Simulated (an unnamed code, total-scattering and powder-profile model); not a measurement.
## The PDF of Mg2CoS4

Space group Cm (no. 8), a = 12.6389 Å, b = 3.3627 Å, c = 6.3508 Å, β = 97.70°.

| site | atom | x | y | z |
| --- | --- | --- | --- | --- |
| 2a | Co | 0.2490 | 0 | 0.2249 |
| 2a | S | 0.1466 | 1/2 | 0.0364 |
| 2a | S | 0.3608 | 0 | 0.9671 |
| 2a | S | 0.3487 | 1/2 | 0.3932 |
| 2a | S | 0.1414 | 0 | 0.4734 |
| 2a | Mg | 0.2522 | 1/2 | 0.7200 |
| 2a | Mg | 0.4982 | 1/2 | 0.1527 |

The structure is made up (other elements in a known structure type) and was relaxed with DFT (PBE) in that symmetry; it need not be stable.

Simulated PDF in the usual small-box form: Gaussian pair peaks weighted by bi bj/⟨b⟩² (atomic numbers for X-rays), the baseline −4πρ₀r, resolution damping and a Fourier cut at Qmax. Settings: X-ray weights (bi = Z), Uiso Co 0.0051, S 0.0072, Mg 0.0071 Å², Qmax 20 Å⁻¹, Qdamp 0.06 Å⁻¹, Qbroad 0.017 Å⁻¹, δ₂ 1 Å², r up to 12.0 Å.

Q: Where are the maxima of G(r), and which pairs make the first ones?

| maximum (Å) | G (Å⁻²) | heaviest pairs near it |
| --- | --- | --- |
| 2.31 | 2.8 | Co–S 2.217 to 2.349 Å, 6 per Co on average |
| 3.29 | 2.2 | S–S 3.179 to 3.363 Å, 6.5 per S on average; Co–Co 3.363 Å, 2 per Co on average; Mg–Mg 3.363 Å, 2 per Mg on average |
| 4.05 | 0.3 | Co–S 4.028 to 4.075 Å, 4 per Co on average; S–S 3.943 to 3.998 Å, 2 per S on average |

Weights bi bj/⟨b⟩² an atom pair: Co–Co 2.70, Co–S 1.60, Co–Mg 1.20, S–S 0.95, S–Mg 0.71, Mg–Mg 0.53.

Further pairs under 3.3 Å, not among the heaviest above: S–Mg 2.540 Å, 0.5 per S; S–Mg 2.564 Å, 0.8 per S; S–Mg 2.583 Å, 1.2 per S; S–Mg 2.695 Å, 0.5 per S; Co–Mg 3.142 Å, 1 per Co.

Maxima of clear prominence from the shortest distance on, r in Å (G in Å⁻²): 2.31 (2.8), 3.29 (2.2), 4.05 (0.3), 4.81 (-0.3), 5.34 (2.0), 5.85 (0.8), 6.41 (0.5), 7.19 (2.7), 8.16 (1.7), 8.53 (0.5), 8.96 (-0.6), 9.72 (2.0), 10.07 (1.4), 11.16 (-0.6), 11.92 (1.9).

```text
 1.00  -0.64   1.20  -0.79   1.40  -0.95   1.60  -1.01
 1.80  -1.18   2.00  -1.27   2.20   1.60   2.40   2.20
 2.60   1.37   2.80  -1.20   3.00  -1.27   3.20   1.47
 3.40   1.26   3.60   0.33   3.80  -1.05   4.00   0.17
 4.20  -0.43   4.40  -1.70   4.60  -1.19   4.80  -0.33
 5.00  -1.05   5.20   0.50   5.40   1.70   5.60  -0.63
 5.80   0.62   6.00  -0.33   6.20  -0.83   6.40   0.49
 6.60  -0.12   6.80  -1.48   7.00  -0.97   7.20   2.73
 7.40   1.05   7.60   0.85   7.80  -1.27   8.00   0.33
 8.20   1.61   8.40   0.13   8.60   0.24   8.80  -1.20
 9.00  -0.65   9.20  -0.86   9.40  -0.73   9.60   1.00
 9.80   1.63  10.00   1.17  10.20   0.54  10.40  -0.37
10.60  -0.53  10.80  -0.76  11.00  -1.35  11.20  -0.65
11.40  -2.04  11.60  -1.00  11.80   1.00  12.00   1.46
```
(pairs of r in Å and G in Å⁻²)

Run time: 15 min on 4 threads of Arm Neoverse V2, shared host (unnamed code, cell relaxation, PBE, spin-polarised, Mg2CoS4, 7 atoms, k-mesh 8×8×5, cutoff 420 eV).

[Logs are printed without paths, hosts, clocks, repeated set-up lines and the standing remarks that a program may print on its own settings, such as how far it seeks lower states.]

[A formula made up here can match a known compound.]
